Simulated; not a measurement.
## The gap of ZnCdTeSe (zincblende [001] superlattice): a ladder of methods and an error budget

Aim: a best estimate of the quasiparticle gap of ZnCdTeSe (zincblende [001] superlattice), with each correction and its cost laid out.

Main program and level: unnamed code; density functionals, hybrids, G0W0, plane waves, PAW.

## 1. The structure

The cell holds 16 atoms: 4 Cd, 4 Se, 4 Zn and 4 Te. Cell: a = 4.248 Å, b = 4.238 Å, c = 23.997 Å, α = 90.0°, β = 90.0°, γ = 90.0°. It derives from CdSe. Regions: CdSe, 8 atoms (4 Cd and 4 Se); ZnTe, 8 atoms (4 Zn and 4 Te). The structure's axis is c.

The structure was relaxed with LDA. The runs that relaxed it are not among those shown. Spin-orbit coupling is left out unless a step names it. The default PAW set here is soft_2. Its files were made with PBE.

## 2. LDA bands

The cheap functional maps the bands first; the places of the edges decide which points the dearer methods must see.

This step: DFT, LDA, plane waves, PAW.

input.yaml

```yaml
crystal:
  lattice:
    - [4.2477516389, 0.0, 0.0]
    - [0.0, 4.2384241086, 0.0]
    - [0.0, 0.0, 23.9974504497]
  atoms:
    - { symbol: Cd, position: [0.0, 0.0, 0.0346465695] }
    - { symbol: Se, position: [0.5, 0.0, 0.097386858] }
    - { symbol: Cd, position: [0.5, 0.5, 0.1604098875] }
    - { symbol: Se, position: [0.0, 0.5, 0.2228865684] }
    - { symbol: Cd, position: [0.0, 0.0, 0.2857756091] }
    - { symbol: Se, position: [0.5, 0.0, 0.3482697111] }
    - { symbol: Cd, position: [0.5, 0.5, 0.4111120699] }
    - { symbol: Se, position: [0.0, 0.5, 0.4740668604] }
    - { symbol: Zn, position: [0.0, 0.0, 0.5266492238] }
    - { symbol: Te, position: [0.5, 0.0, 0.5885479153] }
    - { symbol: Zn, position: [0.5, 0.5, 0.6507445728] }
    - { symbol: Te, position: [0.0, 0.5, 0.7129711919] }
    - { symbol: Zn, position: [0.0, 0.0, 0.7754138374] }
    - { symbol: Te, position: [0.5, 0.0, 0.8376144462] }
    - { symbol: Zn, position: [0.5, 0.5, 0.9001038283] }
    - { symbol: Te, position: [0.0, 0.5, 0.9618497267] }
kpoints:
  mp_grid: { grid: [6, 6, 2] }
  band_path:
    path:
      - [[0.0, 0.0, 0.0], [0.5, 0.0, 0.0], [0.5, 0.5, 0.0], [0.0, 0.5, 0.0], [0.0, 0.0, 0.0], [0.0, 0.0, 0.5], [0.5, 0.0, 0.5], [0.5, 0.5, 0.5], [0.0, 0.5, 0.5], [0.0, 0.0, 0.5]]
      - [[0.5, 0.0, 0.0], [0.5, 0.0, 0.5]]
      - [[0.0, 0.5, 0.0], [0.0, 0.5, 0.5]]
      - [[0.5, 0.5, 0.0], [0.5, 0.5, 0.5]]
    npoints: 10
hamiltonian:
  xc: lda
scf:
  occupations: { method: fermi_dirac, width: 0.02 }
  n_extra_bands: 9
output:
  eigenvalues: true
  write_density: true
  write_potential: true
  elf: true
  volumetric_format: npy
```

On the command line:

```bash
$ dft run input.yaml --threads 3 --pin off --max-ram 92160MiB --backend cuda --events-out ev --progress --plain --runs-dir out --devices 1 --max-vram 13GiB
```

Numbers of over 12 decimals in the logs are rounded to 6 here.

The program printed:

```text
scf.n_extra_bands = 9 over 128 filled bands (N_el = 256.0): the run solves 137 bands
GPUs: using 1 of 1 available (devices: 1).
Engine: dft, x86_64-unknown-linux-gnu
Pseudopotentials: kind: paw
Pseudopotential: Cd, paw, valence charge 20, recommended cutoff 420 eV (normal), Cd.paw
Pseudopotential: Se, paw, valence charge 16, recommended cutoff 420 eV (normal), Se.paw
Pseudopotential: Zn, paw, valence charge 12, recommended cutoff 420 eV (normal), Zn.paw
Pseudopotential: Te, paw, valence charge 16, recommended cutoff 420 eV (normal), Te.paw
Functional definition: SPW92
  exchange = slater_x
  correlation = pw_c
device memory: the entry about to start is reckoned to put 8.0 GiB on a device that reports 60.8 GiB free (of which the cap on the GPU budget leaves the run 13.0 GiB)
GPU FFT provider: cuFFT
GPU libraries: cuBLAS 13.8.2, cuFFT 12.4.0, cuSOLVER 12.3.4
Crystal: 16 atoms, lattice volume = 432.045 Å³
Basis set: ecut = 420 eV, 8401 PW (Γ)
Bands: 137, of which v1, the nominal top of the filled ones, is band 128 counted from 1 (127 counted from 0)
Symmetry: 4 space group operations
Space group: Pmm2 (ITA 25), of the structure as read, at distance tolerance 7.6e-5 Å
k-points: 32 of 72
Non-local potential: Cd, projectors of the file, l = 0: 3, l = 1: 2, l = 2: 2, l = 3: 1
Non-local potential: Se, projectors of the file, l = 0: 2, l = 1: 2, l = 2: 3, l = 3: 1
Non-local potential: Zn, projectors of the file, l = 0: 2, l = 1: 2, l = 2: 3, l = 3: 1
Non-local potential: Te, projectors of the file, l = 0: 2, l = 1: 2, l = 2: 2, l = 3: 2
PAW form: soft (Blöchl's): semilocal exchange-correlation on the pseudo side does not see the compensation charge
PAW frozen core: Cd, regenerated for the run's functional, and the local potential with it (the file was generated under x = pbe(κ = 0.804, μ = 0.219515), c = pbe(β = 0.066725))
PAW frozen core: Se, regenerated for the run's functional, and the local potential with it (the file was generated under x = pbe(κ = 0.804, μ = 0.219515), c = pbe(β = 0.066725))
PAW frozen core: Zn, regenerated for the run's functional, and the local potential with it (the file was generated under x = pbe(κ = 0.804, μ = 0.219515), c = pbe(β = 0.066725))
PAW frozen core: Te, regenerated for the run's functional, and the local potential with it (the file was generated under x = pbe(κ = 0.804, μ = 0.219515), c = pbe(β = 0.066725))
PAW one-centre angular grid: Cd, 590 points (default); XC on 64 Gauss nodes
PAW one-centre angular grid: Se, 590 points (default); XC on 64 Gauss nodes
PAW one-centre angular grid: Zn, 590 points (default); XC on 64 Gauss nodes
PAW one-centre angular grid: Te, 590 points (default); XC on 64 Gauss nodes
Initial density: superposition of atomic densities (neutral atoms: chi_scale 0, normalization atom), corrected by the library's trained network
Initial wavefunctions: pseudopotential atomic-orbital guess
GPU buffer pool allocated for 145800 grid points (all kernels)
GPU transforms: local potential and band sums: pruned to the plane-wave sphere, on 30×30×162
Functional: x = slater, c = lda
SCF iter   1: F=—  HF=-94305.926401 eV  |F-HF|=—  |Δ(HF+E_count)|=         —  Δρ=6.13e-3  dr2=1.43e-1  ethr=1.77e-3  ⟨swp⟩=6.0  Hψ=16541  notcnv=0
preconditioner: auto → Resta (q_TF=auto, 2.500 Å⁻¹)  ε∞=6.2  [insulator: Δε(μ)=0.540 eV  Ē_g=9.434 eV  σ=0.020 eV  W_gap=1.00  n_scr=122 (ndim 8)  ℏωp=21.4 eV  f_vac=0.144  D(μ)=0.00/eV (n_scr^D=0)  ε∞_Penn≈6.2]
SCF iter   2: F=—  HF=-94305.889606 eV  |F-HF|=—  |Δ(HF+E_count)|=   3.68e-2  Δρ=2.64e-3  dr2=2.52e-2  ethr=5.57e-5  ⟨swp⟩=2.0  Hψ=7763  notcnv=0  defer=64
SCF iter   3: F=—  HF=-94305.887873 eV  |F-HF|=—  |Δ(HF+E_count)|=   1.73e-3  Δρ=1.14e-3  dr2=4.03e-3  ethr=9.85e-6  ⟨swp⟩=2.0  Hψ=6015  notcnv=0  defer=64
SCF iter   4: F=—  HF=-94305.888914 eV  |F-HF|=—  |Δ(HF+E_count)|=   1.04e-3  Δρ=5.64e-4  dr2=1.08e-3  ethr=1.57e-6  ⟨swp⟩=2.0  Hψ=6103  notcnv=0  defer=64
SCF iter   5: F=—  HF=-94305.886091 eV  |F-HF|=—  |Δ(HF+E_count)|=   2.82e-3  Δρ=1.48e-4  dr2=1.20e-4  ethr=4.20e-7  ⟨swp⟩=2.0  Hψ=5952  notcnv=0  defer=64
SCF iter   6: F=—  HF=-94305.884791 eV  |F-HF|=—  |Δ(HF+E_count)|=   1.30e-3  Δρ=5.39e-5  dr2=1.77e-5  ethr=4.70e-8  ⟨swp⟩=2.0  Hψ=5705  notcnv=0  defer=64
SCF iter   7: F=—  HF=-94305.889403 eV  |F-HF|=—  |Δ(HF+E_count)|=   4.61e-3  Δρ=2.16e-5  dr2=2.22e-6  ethr=6.90e-9  ⟨swp⟩=2.1  Hψ=7929  notcnv=0  defer=64
SCF iter   8: F=—  HF=-94305.889403 eV  |F-HF|=—  |Δ(HF+E_count)|=   4.75e-8  Δρ=1.34e-5  dr2=5.39e-7  ethr=8.66e-10  ⟨swp⟩=2.0  Hψ=7905  notcnv=0  defer=64
SCF iter   9: F=-94305.889403 eV  HF=-94305.889403 eV  |F-HF|=5.93e-8  |Δ(HF+E_count)|=   9.35e-8  Δρ=4.87e-6  dr2=8.43e-8  ethr=3.91e-11  ⟨swp⟩=6.8  Hψ=16132  notcnv=0
SCF 1 converged in 9 iterations: F = -94305.889403 eV  dr2 = 8.43e-8
[...]
device memory: the entry about to start is reckoned to put 7.5 GiB on a device that reports 58.8 GiB free (of which the cap on the GPU budget leaves the run 13.0 GiB)
NSCF: frozen V_eff on 124 k-points
SCF converged after 9 iterations
Free energy (F): -94305.889403 eV
Harris-Foulkes:  -94305.889403 eV  (|F-HF|=5.93e-8)
Internal energy: -94305.889403 eV  (E = F + TS)
E sigma→0 (E₀):  -94305.889403 eV
Entropy (-TS):   -0.000000 eV (-0.000 meV/atom)
Fermi energy:    8.019623 eV
--- Per-component energies (eV) ---
  E_band       = -4616.224413
  E_kinetic    = 3758.029796
  E_local      = -43130.454681  (includes V_loc(G=0)·N_el)
  E_nonlocal   = -947.135093
  E_hartree    = 21026.300986
  E_xc         = -2156.651712
  E_vxc        = -1916.736291  (∫ρ·V_xc dr)
  E_paw        = -48162.004754  (= ΣΔE_a)
  E_vpaw       = -4432.527441  (= ΣTr[D̂ρ^β])
  E_aug_tail   = -0.004319  (compensation charges beyond the density's cutoff)
  E_ewald      = -24714.848559
  E_core_change = 20.878934  (= ΣΔE_core)
  E_smearing   = -0.000000  (= −TS)
  E_closure    = -0.000000  (closes the sum)
  Σ components = -94305.889403   (vs F -94305.889403, Δ=0.00e0)
--- Band table (eV; the first three rows and the last of 32) ---
  k-point 0: bands = [... 124 lower, 7.2182, 7.5269, 7.6675, 7.7757, 8.2539, 9.5935, 9.7720, 9.9617, ... 5 higher]
  k-point 1: bands = [... 124 lower, 7.3064, 7.3114, 7.6396, 7.7602, 8.6804, 9.0718, 9.9296, 9.9548, ... 5 higher]
  k-point 2: bands = [... 124 lower, 7.1525, 7.2070, 7.4025, 7.5843, 9.1694, 9.6465, 10.0699, 10.2140, ... 5 higher]
  k-point 31: bands = [... 124 lower, 5.3670, 5.3734, 5.3789, 5.4457, 10.2257, 10.2344, 10.2948, 10.3563, ... 5 higher]
```

Elapsed: 18 s, on 1 × NVIDIA H100 80GB HBM3 (shared by 6 runs) with 3 threads of AMD EPYC 7R13 (Zen 3), shared host; peak memory 1.7 GiB.

Reading the cycles: dr2 is the Hartree energy of the density residual (eV), the measure of convergence; HF is the Harris–Foulkes estimate of the energy, which meets the free energy F at convergence.

This step gave:

```yaml
filled_bands: 128
gap: 0.4782 eV
valence_top_at: Γ
conduction_bottom_at: Γ
least_direct_gap: 0.4782 eV
```

The gap is direct, at Γ.

Electronic bands along the path, in eV, zero at the top of the highest nominally filled band:

```tsv
point	band 125	band 126	band 127	band 128	band 129	band 130	band 131	band 132
Γ	-0.56	-0.25	-0.11	0.00	0.48	1.82	2.00	2.19
halfway	-0.71	-0.64	-0.58	-0.15	1.68	1.78	2.41	2.52
X	-0.97	-0.97	-0.94	-0.44	1.62	1.74	2.43	2.54
halfway	-1.79	-1.73	-1.63	-1.56	2.77	2.84	2.88	2.94
S	-2.38	-2.37	-2.37	-2.31	2.29	2.30	2.48	2.53
halfway	-1.80	-1.79	-1.65	-1.60	2.75	2.86	2.89	2.94
Y	-0.99	-0.99	-0.96	-0.91	1.71	1.74	2.50	2.53
halfway	-0.69	-0.65	-0.61	-0.31	1.68	1.85	2.53	2.57
Γ	-0.56	-0.25	-0.11	0.00	0.48	1.82	2.00	2.19
halfway	-0.50	-0.45	-0.12	-0.01	0.67	1.55	2.13	2.18
Z	-0.47	-0.46	-0.14	-0.02	0.90	1.30	2.15	2.18
halfway	-0.85	-0.74	-0.55	-0.15	1.71	1.90	2.20	2.46
U	-0.97	-0.97	-0.94	-0.44	1.73	1.92	2.10	2.13
halfway	-1.75	-1.74	-1.63	-1.56	2.77	2.88	2.96	3.02
R	-2.41	-2.40	-2.40	-2.33	2.45	2.46	2.52	2.58
halfway	-1.77	-1.76	-1.64	-1.59	2.75	2.90	2.98	3.03
T	-0.99	-0.99	-0.96	-0.91	1.87	1.93	2.06	2.09
halfway	-0.82	-0.69	-0.59	-0.32	1.71	1.97	2.25	2.50
Z	-0.47	-0.46	-0.14	-0.02	0.90	1.30	2.15	2.18
jump to X	-0.97	-0.97	-0.94	-0.44	1.62	1.74	2.43	2.54
halfway	-0.97	-0.97	-0.94	-0.44	1.67	1.81	2.25	2.28
U	-0.97	-0.97	-0.94	-0.44	1.73	1.92	2.10	2.13
jump to Y	-0.99	-0.99	-0.96	-0.91	1.71	1.74	2.50	2.53
halfway	-0.99	-0.99	-0.96	-0.91	1.77	1.80	2.26	2.26
T	-0.99	-0.99	-0.96	-0.91	1.87	1.93	2.06	2.09
jump to S	-2.38	-2.37	-2.37	-2.31	2.29	2.30	2.48	2.53
```

Valence density in the ca plane at fractional y = 0.000, with atoms of Cd and Se and Zn and Te within 0.2 Å of it. It is the smooth field of the valence electrons, not physical close to the nuclei.

Values in e/Å³, 6 rows by 16 columns, each cell a mean:
```
 0  0  6  5  0  0  0  0  6  1  0  0  0  0  6  1
 0  0  0  1  1  0  0  0  0  1  1  0  0  0  0  1
 0  0  0  1 15  1  0  0  0  3  8  0  0  0  0  3
 0  0  0  1  8  0  0  0  0  2  5  0  0  0  0  2
 0  0  1  1  0  0  0  0  0  0  0  0  0  0  0  0
 0  0  9  7  0  0  0  0 12  2  0  0  0  0 12  2
```
Columns run along c (16.0 Å, from fractional 0.17 to 0.83 of the cell), rows up along a (4.2 Å). Atoms in or near the plane, at fractional coordinates: Cd at (0.29, 0.00), Se at (0.35, 0.50), Zn at (0.53, 0.00), Te at (0.59, 0.50), Zn at (0.78, 0.00).

Electrostatic potential energy in the ca plane at fractional y = 0.000, with atoms of Cd and Se and Zn and Te within 0.2 Å of it. With pseudopotentials it is smooth inside the atoms' cores, unlike the true potential.

Ten even steps from '0' (-23 eV) to '9' (13 eV), each cell a mean:
```
31002799999999985200148999999998600005899999
52225899999999997422368999999999841147889999
87677767899999999866777789999999987777556899
99986333589999999998853336999999999863563589
99984465369999999999635644899999999846997479
99983576369999999999636753899999999847998479
99985343379999999999734435899999999854995489
98887544799999999888864458999999998875334799
75346888999999998644578899999999875467778999
41113799999999986211258999999999720016899999
20002699999999985100138999999998500005899999
```
Columns run along c (16.0 Å, from fractional 0.00 to 0.67 of the cell; values clipped at the 3rd and 97th percentile), rows up along a (4.2 Å). Atoms in or near the plane, at fractional coordinates: Cd at (0.03, 0.00), Se at (0.10, 0.50), Cd at (0.29, 0.00), Se at (0.35, 0.50), Zn at (0.53, 0.00), Te at (0.59, 0.50).

## 3. LDA+SOC

Spin-orbit coupling can split or shift the edges; a non-collinear run measures by how much.

This step: DFT, LDA with spin-orbit coupling, plane waves, PAW.

input.yaml, the sections that differ from step 2:

```yaml
kpoints:
  mp_grid: { grid: [6, 6, 2] }
  band_path:
    path:
      - [0.0, 0.0, 0.0]
      - [0.5, 0.0, 0.0]
      - [0.5, 0.5, 0.0]
      - [0.0, 0.5, 0.0]
      - [0.0, 0.0, 0.5]
      - [0.5, 0.0, 0.5]
      - [0.5, 0.5, 0.5]
      - [0.0, 0.5, 0.5]
    npoints: 1
scf:
  occupations: { method: fermi_dirac, width: 0.02 }
  n_extra_bands: 18
magnetization:
  noncollinear: true
  spin_orbit: true
output:
  eigenvalues: true
# crystal, hamiltonian: as in step 2
```

The program printed:

```text
[...]
GPUs: using 1 of 1 available (devices: 1).
[...]
non-collinear run that drives no moment, with spin-orbit: no starting moment large enough to seed its density (crystal.atoms[].spin), no starting occupations that ask for one, no magnetisation constraint and no magnetic field, so the semilocal B_xc is pinned to zero
[...]
GPU FFT provider: cuFFT
[...]
k-point 0: bands = [... 252 lower, 7.7947, 7.7947, 7.9867, 7.9867, 8.2667, 8.2667, 9.6101, 9.6101, ... 14 higher]
  k-point 1: bands = [... 252 lower, 7.5587, 7.5587, 7.9646, 7.9646, 8.7290, 8.7290, 9.0794, 9.0794, ... 14 higher]
  k-point 2: bands = [... 252 lower, 7.4246, 7.4448, 7.7307, 7.7388, 9.1759, 9.1864, 9.6401, 9.6646, ... 14 higher]
  k-point 31: bands = [... 252 lower, 5.5362, 5.5362, 5.5653, 5.5653, 10.2205, 10.2205, 10.2296, 10.2296, ... 14 higher]
[key lines of the parts left out:]
SCF converged after 11 iterations
Magnetization: |M| = 0.0000 μB,  M = (+0.0000, +0.0000, +0.0000) μB
Free energy (F): -94327.554912 eV
Fermi energy:    8.129547 eV
```

It took 37 s on 1 × NVIDIA H100 80GB HBM3 (shared by 6 runs) with 3 threads; peak memory 1.8 GiB; 72 s of CPU time.

Numbers from this step:

| Property | Result |
| --- | --- |
| gap | 0.2800 eV |
| valence top at | Γ |
| conduction bottom at | Γ |
| least direct gap | 0.2800 eV |

The gap stands −0.20 eV against LDA.

## 4. HSE06

HSE06 mixes in a quarter of exact exchange at short range. Exchange couples all pairs of k points, which makes a full band path dear, so levels are read on the mesh and at chosen points.

This step: DFT, HSE06, plane waves, PAW.

Changes to input.yaml since step 3:

```diff
@@ -23,3 +23,3 @@
 kpoints:
-  mp_grid: { grid: [6, 6, 2] }
+  mp_grid: { grid: [4, 4, 1] }
   band_path:
@@ -36,9 +36,6 @@
 hamiltonian:
-  xc: lda
+  xc: hse06
 scf:
-  occupations: { method: fermi_dirac, width: 0.02 }
-  n_extra_bands: 18
-magnetization:
-  noncollinear: true
-  spin_orbit: true
+  occupations: { method: fixed }
+  n_extra_bands: 9
 output:
```

The program printed:

```text
[...]
GPUs: using 1 of 1 available (devices: 1).
[...]
davidson cushion auto → on  (no smearing: the cushion is to keep the highest requested band from converging to the state above it; pin scf.eigensolver.cushion to override)
[...]
GPU FFT provider: cuFFT
GPU libraries: cuBLAS 13.8.2, cuFFT 12.4.0, cuSOLVER 12.3.4
Crystal: 16 atoms, lattice volume = 432.045 Å³
Basis set: ecut = 420 eV, 8401 PW (Γ)
[...]
Fermi energy:    7.611098 eV
[...]
--- Band table (eV; the first three rows and the last of 9) ---
  k-point 0: bands = [... 124 lower, 7.0149, 7.3343, 7.4888, 7.6111, 9.1714, 10.4008, 10.6055, 10.7181, ... 5 higher]
  k-point 1: bands = [... 124 lower, 6.8596, 6.9005, 6.9772, 7.2855, 10.3285, 10.5358, 11.1465, 11.2635, ... 5 higher]
  k-point 2: bands = [... 124 lower, 6.5645, 6.5833, 6.6015, 6.6475, 10.3898, 10.4259, 11.1802, 11.2174, ... 5 higher]
  k-point 8: bands = [... 124 lower, 5.0802, 5.0832, 5.0862, 5.1634, 10.7460, 10.7502, 11.0193, 11.0766, ... 5 higher]
[key lines of the parts left out:]
Free energy (F): -96138.020432 eV
```

Run time: 2.7 min. Hardware: 1 × NVIDIA H100 80GB HBM3 (shared by 6 runs) with 3 threads; peak memory 2.3 GiB; 4.8 min of CPU time.

This step gave:

| Item | Value |
| --- | --- |
| gap | 1.560 eV |
| valence top at | Γ |
| conduction bottom at | Γ |
| least direct gap | 1.560 eV |

The gap stands +1.08 eV against LDA.

## 5. G0W0, 4×4×2 mesh, 326 empty bands, screening to 48 eV

Now the one-shot GW correction: screening in the RPA, then the self-energy of the levels asked for.

This step: G0W0 on LDA, plane waves, PAW.

Changes to input.yaml since step 4:

```diff
@@ -23,20 +23,12 @@
 kpoints:
-  mp_grid: { grid: [4, 4, 1] }
-  band_path:
-    path:
-      - [0.0, 0.0, 0.0]
-      - [0.5, 0.0, 0.0]
-      - [0.5, 0.5, 0.0]
-      - [0.0, 0.5, 0.0]
-      - [0.0, 0.0, 0.5]
-      - [0.5, 0.0, 0.5]
-      - [0.5, 0.5, 0.5]
-      - [0.0, 0.5, 0.5]
-    npoints: 1
+  mp_grid: { grid: [4, 4, 2] }
 hamiltonian:
-  xc: hse06
+  xc: lda
 scf:
   occupations: { method: fixed }
-  n_extra_bands: 9
-output:
-  eigenvalues: true
+gw:
+  n_empty_bands: 326
+  ecut_chi: 48
+  qp_bands: [v4, c4]
+  qp_kpoints: band_edges
+  screening: { model: contour_deformation }
```

The program printed:

```text
GPUs: using 1 of 1 available (devices: 1).
[...]
GPU FFT provider: cuFFT
GPU libraries: cuBLAS 13.8.2, cuFFT 12.4.0, cuSOLVER 12.3.4
Crystal: 16 atoms, lattice volume = 432.045 Å³
Basis set: ecut = 420 eV, 8401 PW (Γ)
Bands: 154, of which v1, the nominal top of the filled ones, is band 128 counted from 1 (127 counted from 0)
Symmetry: 4 space group operations
[...]
k-points: 18 of 32
[...]
17   128      5.4495   -16.1044     2.2688   -13.7374  0.7258     5.3507     5.3513  root
    17   129     10.2260    -7.0048    -3.4903   -10.9228  0.7688    10.6918    10.6536  root
    17   130     10.2338    -7.0435    -3.4836   -10.9465  0.7682    10.6876    10.6532  root
    17   131     10.2957    -8.8227    -3.2807   -12.9934  0.7614    11.0117    11.1856  root ?
    17   132     10.3569    -8.7073    -3.2951   -12.8910  0.7608    11.0692    11.2455  root ?
[key lines of the parts left out:]
SCF converged after 9 iterations
Free energy (F): -94305.706537 eV
Fermi energy:    7.784656 eV
```

The job ended after 3.2 min (1 × NVIDIA H100 80GB HBM3 (shared by 6 runs) with 3 threads; peak memory 3 GiB).

This step gave:

```
bands summed                                 : 454
RPA ε∞ on this mesh (eigenvalues)            : 13.18, 18.43, 22.71
plane waves in the screening matrix          : 343
G0W0 gap on the mesh                         : 1.408 eV
k of the valence top                         : 0, 0, 0
k of the conduction bottom                   : 0, 0, 0
starting gap on the mesh                     : 0.4735 eV
least direct G0W0 gap on the computed points : 1.408 eV
```

The gap on the mesh goes from 0.47 eV to 1.41 eV, a correction of +0.93 eV. Between the two edge states, bare exchange in place of the xc potential would open the gap by 5.55 eV, and correlation takes back 4.61 eV.

(Part 1 of 2 ends here.)

[Paths, hosts, dates, memory and timing lines, banners, echoed tables and standing remarks are left out of the program output.]

[Logs are printed without paths, hosts, clocks, repeated set-up lines and the standing remarks that a program may print on its own settings, such as how far it seeks lower states.]

[Runs of the session that timed out or met a known fault of the program may be left out.]

[Cells called generated may have been cut or substituted from an entry of the Crystallography Open Database or the Materials Project.]

[Hosts, paths, dates, database ids (printed as entryN), source tags and the programs' standing remarks are cut or masked in the printed files.]
